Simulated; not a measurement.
# MgWSe2O (heterobilayer): band edges against the vacuum level

Aim: where the band edges of MgWSe2O (heterobilayer) lie below the vacuum, level by level.

Method: density functionals and G0W0, plane waves, PAW, Coulomb interaction cut off across the vacuum.

## Step 1: The structure

The cell holds 5 atoms: 1 W, 2 Se, 1 Mg and 1 O. Its edges and angles: a = 3.257 Å, b = 3.257 Å, c = 35.800 Å, α = 90.0°, β = 90.0°, γ = 120.0°. Regions: layer 1 (WSe2), 3 atoms (1 W and 2 Se); layer 2 (MgO-hc), 2 atoms (1 Mg and 1 O). Vacuum lies along c.

The structure was relaxed with PBEsol-D3(BJ). The runs that relaxed it are not among those shown. Spin-orbit coupling is left out unless a step names it. The default PAW set here is soft_2. Its files were made with PBE. The Coulomb interaction is cut off across the vacuum.

## Step 2: PBEsol, 6×6×1 mesh

Levels along a band path, at the cheap level, show where the edges lie and whether the meshes to come will hold them.

This step: DFT, PBEsol, plane waves, PAW.

input.yaml reads:

```yaml
crystal:
  lattice:
    - [3.2572298394, 0.0, 0.0]
    - [-1.6286149197, 2.8208437869, 0.0]
    - [0.0, 0.0, 35.8]
  atoms:
    - { symbol: W, position: [0.3333333333, 0.6666666667, 0.4584223047] }
    - { symbol: Se, position: [0.6666666667, 0.3333333333, 0.505050868] }
    - { symbol: Se, position: [0.6666666667, 0.3333333333, 0.4116829868] }
    - { symbol: Mg, position: [0.6666666667, 0.3333333333, 0.5875681297] }
    - { symbol: O, position: [0.3333333333, 0.6666666667, 0.5883170132] }
  periodic: [true, true, false]
kpoints:
  mp_grid: { grid: [6, 6, 1] }
  band_path:
    path:
      - [0, 0, 0]
      - [0.5, 0, 0]
      - [0.3333333333333, 0.3333333333333, 0]
      - [0, 0, 0]
    npoints: 10
hamiltonian:
  xc: pbesol
scf:
  occupations: { method: fermi_dirac, width: 0.02 }
  n_extra_bands: 5
output:
  eigenvalues: true
  write_density: true
  write_potential: true
  elf: true
  volumetric_format: npy
```

The run is started by

```bash
> dft run input.yaml --threads 4 --pin off --max-ram 17510MiB --backend cpu --events-out ev --progress --plain --runs-dir out
```

Numbers of over 12 decimals in the logs are rounded to 6 here.

The log of the run:

```text
scf.n_extra_bands = 5 over 31 filled bands (N_el = 62.0): the run solves 36 bands
Engine: dft, aarch64-unknown-linux-gnu
Pseudopotentials: kind: paw
Pseudopotential: W, paw, valence charge 14, recommended cutoff 420 eV (normal), W.paw
Pseudopotential: Se, paw, valence charge 16, recommended cutoff 420 eV (normal), Se.paw
Pseudopotential: Mg, paw, valence charge 10, recommended cutoff 420 eV (normal), Mg.paw
Pseudopotential: O, paw, valence charge 6, recommended cutoff 420 eV (normal), O.paw
Functional definition: PBEsol
  exchange = pbesol_x
  correlation = pbesol_c
Crystal: 5 atoms, lattice volume = 328.935 Å³
Basis set: ecut = 420 eV, 6563 PW (Γ)
Bands: 36, of which v1, the nominal top of the filled ones, is band 31 counted from 1 (30 counted from 0)
Symmetry: 6 space group operations
Space group: P3m1 (ITA 156), of the structure as read, at distance tolerance 6.9e-5 Å
k-points: 7 of 36 (time reversal used)
Non-local potential: W, projectors of the file, l = 0: 3, l = 1: 2, l = 2: 2, l = 3: 1
Non-local potential: Se, projectors of the file, l = 0: 2, l = 1: 2, l = 2: 3, l = 3: 1
Non-local potential: Mg, projectors of the file, l = 0: 3, l = 1: 2, l = 2: 1
Non-local potential: O, projectors of the file, l = 0: 2, l = 1: 2, l = 2: 1
PAW form: soft (Blöchl's): semilocal exchange-correlation on the pseudo side does not see the compensation charge
PAW frozen core: W, regenerated for the run's functional, and the local potential with it (the file was generated under x = pbe(κ = 0.804, μ = 0.219515), c = pbe(β = 0.066725))
PAW frozen core: Se, regenerated for the run's functional, and the local potential with it (the file was generated under x = pbe(κ = 0.804, μ = 0.219515), c = pbe(β = 0.066725))
PAW frozen core: Mg, regenerated for the run's functional, and the local potential with it (the file was generated under x = pbe(κ = 0.804, μ = 0.219515), c = pbe(β = 0.066725))
PAW frozen core: O, regenerated for the run's functional, and the local potential with it (the file was generated under x = pbe(κ = 0.804, μ = 0.219515), c = pbe(β = 0.066725))
PAW one-centre angular grid: W, 590 points (default); XC on 64 Gauss nodes
PAW one-centre angular grid: Se, 590 points (default); XC on 64 Gauss nodes
PAW one-centre angular grid: Mg, 110 points (default); XC on 64 Gauss nodes
PAW one-centre angular grid: O, 110 points (default); XC on 64 Gauss nodes
Initial density: superposition of atomic densities (neutral atoms: chi_scale 0, normalization atom), corrected by the library's trained network
Initial wavefunctions: pseudopotential atomic-orbital guess
Functional: x = pbesol(κ = 0.804, μ = 0.123457), c = pbesol(β = 0.046)
SCF iter   1: F=—  HF=-23581.563171 eV  |F-HF|=—  |Δ(HF+E_count)|=         —  Δρ=4.71e-3  dr2=1.03e-1  ethr=1.77e-3  ⟨swp⟩=16.6  Hψ=1569  notcnv=0
preconditioner: auto → Resta (q_TF=auto, 2.066 Å⁻¹)  ε∞=2.4  [insulator: Δε(μ)=1.733 eV  Ē_g=8.697 eV  σ=0.020 eV  W_gap=1.00  n_scr=22 (ndim 8)  ℏωp=10.4 eV  f_vac=0.725  D(μ)=0.00/eV (n_scr^D=0)  ε∞_Penn≈2.4  vacuum switching on, ρ_ref=5.5e-3 e/Å³]
SCF iter   2: F=—  HF=-23581.556528 eV  |F-HF|=—  |Δ(HF+E_count)|=   6.64e-3  Δρ=3.28e-3  dr2=1.27e-1  ethr=1.67e-4  ⟨swp⟩=4.3  Hψ=593  notcnv=0  defer=7
SCF iter   3: F=—  HF=-23581.544676 eV  |F-HF|=—  |Δ(HF+E_count)|=   1.19e-2  Δρ=1.15e-3  dr2=1.43e-2  ethr=1.67e-4  ⟨swp⟩=3.3  Hψ=373  notcnv=0  defer=7
SCF iter   4: F=—  HF=-23581.544593 eV  |F-HF|=—  |Δ(HF+E_count)|=   8.25e-5  Δρ=6.47e-4  dr2=2.29e-3  ethr=2.31e-5  ⟨swp⟩=2.9  Hψ=464  notcnv=0  defer=7
SCF iter   5: F=—  HF=-23581.545057 eV  |F-HF|=—  |Δ(HF+E_count)|=   4.64e-4  Δρ=3.27e-4  dr2=3.91e-4  ethr=3.70e-6  ⟨swp⟩=3.1  Hψ=441  notcnv=0  defer=7
SCF iter   6: F=—  HF=-23581.545164 eV  |F-HF|=—  |Δ(HF+E_count)|=   1.07e-4  Δρ=1.06e-4  dr2=3.50e-5  ethr=6.31e-7  ⟨swp⟩=3.0  Hψ=417  notcnv=0  defer=7
SCF iter   7: F=—  HF=-23581.545129 eV  |F-HF|=—  |Δ(HF+E_count)|=   3.49e-5  Δρ=2.92e-5  dr2=5.02e-6  ethr=5.64e-8  ⟨swp⟩=3.0  Hψ=480  notcnv=0  defer=7
SCF iter   8: F=—  HF=-23581.545130 eV  |F-HF|=—  |Δ(HF+E_count)|=   1.59e-6  Δρ=1.12e-5  dr2=5.11e-7  ethr=8.10e-9  ⟨swp⟩=2.9  Hψ=418  notcnv=0  defer=7
SCF iter   9: F=-23581.545131 eV  HF=-23581.545131 eV  |F-HF|=2.46e-8  |Δ(HF+E_count)|=   8.66e-7  Δρ=2.64e-6  dr2=3.58e-8  ethr=1.61e-10  ⟨swp⟩=15.1  Hψ=954  notcnv=0
SCF 1 converged in 9 iterations: F = -23581.545131 eV  dr2 = 3.58e-8
[...]
NSCF: frozen V_eff on 31 k-points
WARN: The output density's exchange-correlation potential varies sharply where the density is thin. Do not read a vacuum level from v_tot or v_xc, or from such a field of the output density. On a cell that repeats whose density bears no net charge and no dipole along the vacuum's axis use v_es (v_loc + v_h of the components); under efield.dipole_correction with no amplitude use v_es + v_field, which holds any externa [...]
SCF converged after 9 iterations
Free energy (F): -23581.545131 eV
Harris-Foulkes:  -23581.545131 eV  (|F-HF|=2.46e-8)
Internal energy: -23581.545131 eV  (E = F + TS)
E sigma→0 (E₀):  -23581.545131 eV
Fermi energy:    -4.389018 eV
--- Per-component energies (eV) ---
  E_band       = -2164.261166
  E_kinetic    = 943.849130
  E_local      = -242073.386155  (includes V_loc(G=0)·N_el)
  E_nonlocal   = -1036.814699
  E_hartree    = 120161.989210
  E_xc         = -576.037921
  E_vxc        = -568.937064  (∫ρ·V_xc dr)
  E_paw        = -12605.019954  (= ΣΔE_a)
  E_vpaw       = 247.045745  (= ΣTr[D̂ρ^β])
  E_aug_tail   = 0.001190  (compensation charges beyond the density's cutoff)
  E_ewald      = 111601.541224
  E_core_change = 2.332843  (= ΣΔE_core)
  E_smearing   = -0.000000  (= −TS)
  E_closure    = 0.000000  (closes the sum)
  Σ components = -23581.545131   (vs F -23581.545131, Δ=0.00e0)
--- Band table (eV; the first three rows and the last of 7) ---
  k-point 0: bands = [... 27 lower, -6.4030, -5.9968, -5.9968, -5.5036, -2.1493, -2.1493, -1.9596, -1.9596, ... 1 higher]
  k-point 1: bands = [... 27 lower, -6.6096, -6.1889, -6.0553, -5.6794, -3.0611, -2.5974, -2.4288, -1.5408, ... 1 higher]
  k-point 2: bands = [... 27 lower, -6.5634, -6.4016, -6.1520, -5.9671, -3.0341, -2.8240, -1.9047, -0.8598, ... 1 higher]
  k-point 6: bands = [... 27 lower, -7.4196, -7.1019, -5.7345, -5.2386, -3.5019, -2.4743, -1.6771, -0.1429, ... 1 higher]
```

It took 7 s on 4 threads of Arm Neoverse V1, shared host; peak memory 0.71 GiB.

Reading the cycles: dr2 is the Hartree energy of the density residual (eV), the measure of convergence; HF is the Harris–Foulkes estimate of the energy, which meets the free energy F at convergence.

This step gave:

```yaml
filled_bands: 31
gap: 1.724 eV
valence_top_at: K
conduction_bottom_at: k = (0.167, 0.167, 0.000)
least_direct_gap: 1.737 eV
cell_height: 35.8 Å
thickness_between_outer_atoms: 6.323 Å
ionisation_potential_top_face: 5.338 eV
electron_affinity_top_face: 3.614 eV
```

The gap is indirect, with the least direct gap 0.012 eV higher.

The planar mean of the electrostatic potential energy by height above the sheet's middle:

| height above the sheet's middle (Å) | planar mean of the electrostatic potential energy (eV) |
| --- | --- |
| -10 | -0.0999 |
| -9 | -0.0999 |
| -8 | -0.0999 |
| -7 | -0.101 |
| -6 | -0.112 |
| -5 | -0.322 |
| -4 | -4.90 |
| -3 | -10.4 |
| -2 | -16.0 |
| -1 | -16.5 |
| 0 | -10.5 |
| 1 | -5.10 |
| 2 | -1.35 |
| 3 | -18.0 |
| 4 | -2.64 |
| 5 | -0.0684 |
| 6 | 0.0891 |
| 7 | 0.0992 |
| 8 | 0.0998 |
| 9 | 0.0999 |
| 10 | 0.0999 |

## Step 3: HSE06, 6×6×1 mesh

The screened hybrid is the usual rung above semilocal functionals: a quarter of exact exchange, cut off beyond a few ångström.

This step: DFT, HSE06, plane waves, PAW.

Changes to input.yaml since step 2:

```diff
@@ -16,11 +16,11 @@
     path:
-      - [0, 0, 0]
-      - [0.5, 0, 0]
-      - [0.3333333333333, 0.3333333333333, 0]
-      - [0, 0, 0]
-    npoints: 10
+      - [0.0, 0.0, 0.0]
+      - [0.5, 0.0, 0.0]
+      - [0.3333333333, 0.3333333333, 0.0]
+      - [0.1666666667, 0.1666666667, 0.0]
+    npoints: 1
 hamiltonian:
-  xc: pbesol
+  xc: hse06
 scf:
-  occupations: { method: fermi_dirac, width: 0.02 }
+  occupations: { method: fixed }
   n_extra_bands: 5
@@ -28,5 +28 @@
   eigenvalues: true
-  write_density: true
-  write_potential: true
-  elf: true
-  volumetric_format: npy
```

The log of the run:

```text
[...]
davidson cushion auto → on  (no smearing: the cushion is to keep the highest requested band from converging to the state above it; pin scf.eigensolver.cushion to override)
Crystal: 5 atoms, lattice volume = 328.935 Å³
Basis set: ecut = 420 eV, 6563 PW (Γ)
Bands: 36, of which v1, the nominal top of the filled ones, is band 31 counted from 1 (30 counted from 0)
[... 1 set-up line left out ...]
[...]
k-points: 7 of 36 (time reversal used)
[...]
SCF iter   1: F=—  HF=-23817.810063 eV  |F-HF|=—  |Δ(HF+E_count)|=         —  Δρ=2.91e-3  dr2=4.51e-2  ethr=1.77e-3  ⟨swp⟩=10.7  Hψ=1126  notcnv=0
[...]
SCF iter   6: F=-23817.812736 eV  HF=-23817.812661 eV  |F-HF|=7.45e-5  |Δ(HF+E_count)|=   6.32e-4  Δρ=1.36e-4  dr2=2.62e-5  ethr=7.97e-7  ⟨swp⟩=4.4  Hψ=662  notcnv=0  defer=4
SCF 1 stopped early in 6 iterations: F = -23817.812736 eV  dr2 = 2.62e-5
[...]
NSCF: frozen V_eff on 4 k-points
hybrid SCF converged: 2 outer / 13 inner (+6 warm-up), last move |dexx| = 8.44e-7 eV, tail = 1.53e-7 eV
Stability not checked: this state was not tested for a lower state beside it, because the functional holds exact exchange (a hybrid, or Hartree-Fock), whose exchange loop this test does not read (fock_operator; see scf.lower_state_search)
Free energy (F): -23821.929391 eV
Frozen-core exchange: fock
[...]
Internal energy: -23821.929391 eV  (E = F + TS)
E sigma→0 (E₀):  -23821.929391 eV
Fermi energy:    -5.648317 eV
[...]
--- Band table (eV; the first three rows and the last of 7) ---
  k-point 0: bands = [... 27 lower, -6.9944, -6.8965, -6.8965, -5.9935, -1.8942, -1.8942, -1.7144, -1.7144, ... 1 higher]
  k-point 1: bands = [... 27 lower, -7.4786, -6.9663, -6.8852, -6.2457, -2.8683, -2.3146, -2.2321, -1.2120, ... 1 higher]
  k-point 2: bands = [... 27 lower, -7.1800, -7.1377, -6.9970, -6.7684, -2.8474, -2.6368, -1.5552, -0.4467, ... 1 higher]
  k-point 6: bands = [... 27 lower, -8.3848, -8.0092, -6.5683, -5.6483, -3.4231, -2.1756, -1.3367, 0.4120, ... 1 higher]
  the weakly bound empty levels are not read free of the cell's end (exact_exchange)
```

Elapsed: 1.9 min, on 4 threads; peak memory 5 GiB; 7.1 min of CPU time.

Numbers from this step:

| Property | Result |
| --- | --- |
| gap | 2.225 eV |
| valence top at | K |
| conduction bottom at | K |
| least direct gap | 2.225 eV |
| cell height | 35.8 Å |
| thickness between outer atoms | 6.323 Å |
| ionisation potential (top face) | 5.847 eV |
| electron affinity (top face) | 3.622 eV |
| exact-exchange fraction | 0.25 |

The gap stands +0.50 eV against PBEsol, and the conduction bottom moves to (0.333, 0.333, 0.000).

## Step 4: G0W0@PBEsol, 227 bands, 6×6×1 mesh

G0W0 replaces the xc potential by the self-energy, built once from these orbitals. Only a window of levels is corrected, while the sums run over the empty bands that the input names.

This step: G0W0 on PBEsol, plane waves, PAW.

Changes to input.yaml since step 3:

```diff
@@ -14,15 +14,11 @@
   mp_grid: { grid: [6, 6, 1] }
-  band_path:
-    path:
-      - [0.0, 0.0, 0.0]
-      - [0.5, 0.0, 0.0]
-      - [0.3333333333, 0.3333333333, 0.0]
-      - [0.1666666667, 0.1666666667, 0.0]
-    npoints: 1
 hamiltonian:
-  xc: hse06
+  xc: pbesol
 scf:
   occupations: { method: fixed }
-  n_extra_bands: 5
-output:
-  eigenvalues: true
+gw:
+  n_empty_bands: 196
+  ecut_chi: 41
+  qp_bands: [v2, c2]
+  qp_kpoints: band_edges
+  screening: { model: contour_deformation }
```

The log of the run:

```text
[...]
Crystal: 5 atoms, lattice volume = 328.935 Å³
Basis set: ecut = 420 eV, 6563 PW (Γ)
Bands: 38, of which v1, the nominal top of the filled ones, is band 31 counted from 1 (30 counted from 0)
[... 1 set-up line left out ...]
[...]
k-points: 7 of 36 (time reversal used)
[...]
1    33     -2.5974   -13.7613    -3.5912   -18.3267  0.7529    -1.5901    -1.6232  root
[...]
6    30     -5.7344   -23.8520     4.7610   -18.3331  0.6815    -6.5253    -6.4923  root
     6    31     -5.2386   -18.5107     0.7658   -17.9591  0.7438    -5.0252    -5.0243  root
     6    32     -3.5019   -15.5948    -3.3243   -19.9086  0.7419    -2.4810    -2.5124  root
     6    33     -2.4742   -12.4832    -3.7269   -17.0797  0.7496    -1.5784    -1.6045  root
[key lines of the parts left out:]
SCF converged after 9 iterations
Free energy (F): -23581.545131 eV
Fermi energy:    -5.238615 eV
```

Run time: 69 s. Hardware: 4 threads; peak memory 2 GiB; 4.4 min of CPU time.

Numbers from this step:

- bands summed: 227
- plane waves in the screening matrix: 199
- G0W0 gap on the mesh: 2.321 eV
- k of the valence top: 0.3333, 0.3333, 0
- k of the conduction bottom: 0.1667, 0.1667, 0
- starting gap on the mesh: 1.725 eV
- least direct G0W0 gap on the computed points: 2.512 eV

The gap on the mesh goes from 1.72 eV to 2.32 eV, a correction of +0.60 eV. Between the two edge states, bare exchange in place of the xc potential would open the gap by 4.42 eV, and correlation takes back 3.83 eV.

## Step 5: G0W0@PBEsol, 516 bands, 6×6×1 mesh

Another rung: the empty bands reach about as high as the screening cutoff, so the two stay in balance.

Changes to input.yaml since step 4:

```diff
@@ -18,5 +18,6 @@
   occupations: { method: fixed }
+  convergence: { dr2_threshold: 1.0e-10 }
 gw:
-  n_empty_bands: 196
-  ecut_chi: 41
+  n_empty_bands: 485
+  ecut_chi: 75.0
   qp_bands: [v2, c2]
```

The log of the run:

```text
[...]
Crystal: 5 atoms, lattice volume = 328.935 Å³
Basis set: ecut = 420 eV, 6563 PW (Γ)
Bands: 38, of which v1, the nominal top of the filled ones, is band 31 counted from 1 (30 counted from 0)
[... 1 set-up line left out ...]
[...]
k-points: 7 of 36 (time reversal used)
[...]
1    33     -2.5974   -13.7613    -3.8770   -18.3266  0.7474    -1.8949    -1.9091  root
[...]
6    30     -5.7346   -23.8522     4.7116   -18.3332  0.6738    -6.5801    -6.5420  root
     6    31     -5.2387   -18.5107     0.4619   -17.9591  0.7378    -5.3285    -5.3283  root
     6    32     -3.5020   -15.5949    -3.6511   -19.9086  0.7342    -2.8274    -2.8393  root
     6    33     -2.4743   -12.4831    -3.9802   -17.0797  0.7448    -1.8463    -1.8580  root
[key lines of the parts left out:]
SCF converged after 14 iterations
Free energy (F): -23581.545131 eV
Fermi energy:    -5.238676 eV
```

Run time: 6.2 min. Hardware: 4 threads; peak memory 5.3 GiB.

Numbers from this step:

- bands summed: 516
- plane waves in the screening matrix: 459
- G0W0 gap on the mesh: 2.352 eV
- k of the valence top: 0.3333, 0.3333, 0
- k of the conduction bottom: 0.1667, 0.1667, 0
- starting gap on the mesh: 1.724 eV
- least direct G0W0 gap on the computed points: 2.489 eV

Against the run with 6×6×1 mesh, 196 empty bands, screening to 41 eV, the gap moves by +0.03 eV.

## Step 6: Edges on one scale

Energies in eV below the vacuum level of the top face. Times are wall times on 4 threads of Arm Neoverse V1, shared host, good to a factor of about two.

| level | mesh | ionisation potential | electron affinity | difference | time |
| --- | --- | --- | --- | --- | --- |
| PBEsol | 6×6×1 | 5.34 | 3.61 | 1.72 | 7 s |
| HSE06 | 6×6×1 | 5.85 | 3.62 | 2.23 | 1.9 min |
| G0W0@PBEsol, 227 bands | 6×6×1 | 5.12 | 2.80 | 2.32 | 69 s |
| G0W0@PBEsol, 516 bands | 6×6×1 | 5.43 | 3.08 | 2.35 | 6.2 min |

## Step 7: Outcome

```
PBEsol                                           : IP 5.34 eV, EA 3.61 eV
HSE06                                            : IP 5.85 eV, EA 3.62 eV
G0W0@PBEsol, 516 bands (short of the band limit) : IP 5.43 eV, EA 3.08 eV
estimated G0W0 limit                             : IP 5.67 eV, EA 3.29 eV
known limits                                     : not at the basis limit; coarse mesh for a sheet; no spin-orbit coupling
```

**Reading.** From 227 to 516 bands the ionisation potential grows by +0.30 eV while the gap changes by +0.03 eV. A line in one over the bands estimates limits of 5.67 eV and 3.29 eV. Against PBEsol, G0W0 at that limit moves the valence edge by −0.33 eV and the conduction edge by +0.32 eV. The sheet has a dipole: the vacuum levels of its two faces differ (by 0.20 eV in one of the runs), so the bottom face's values shift. Absolute G0W0 levels, the valence edge above all, usually converge more slowly with bands than the gap, and all values hold for this one mesh. The mesh in the plane is coarse for a sheet; gap and any exciton binding can still move on denser ones. The many-body steps are scalar-relativistic: spin-orbit coupling is not in them.

[Paths, hosts, dates, memory and timing lines, banners, echoed tables and standing remarks are left out of the program output.]

[Logs are printed without paths, hosts, clocks, repeated set-up lines and the standing remarks that a program may print on its own settings, such as how far it seeks lower states.]

[Runs of the session that timed out or met a known fault of the program may be left out.]

[Cells called generated may have been cut or substituted from an entry of the Crystallography Open Database or the Materials Project.]

[Hosts, paths, dates, database ids (printed as entryN), source tags and the programs' standing remarks are cut or masked in the printed files.]
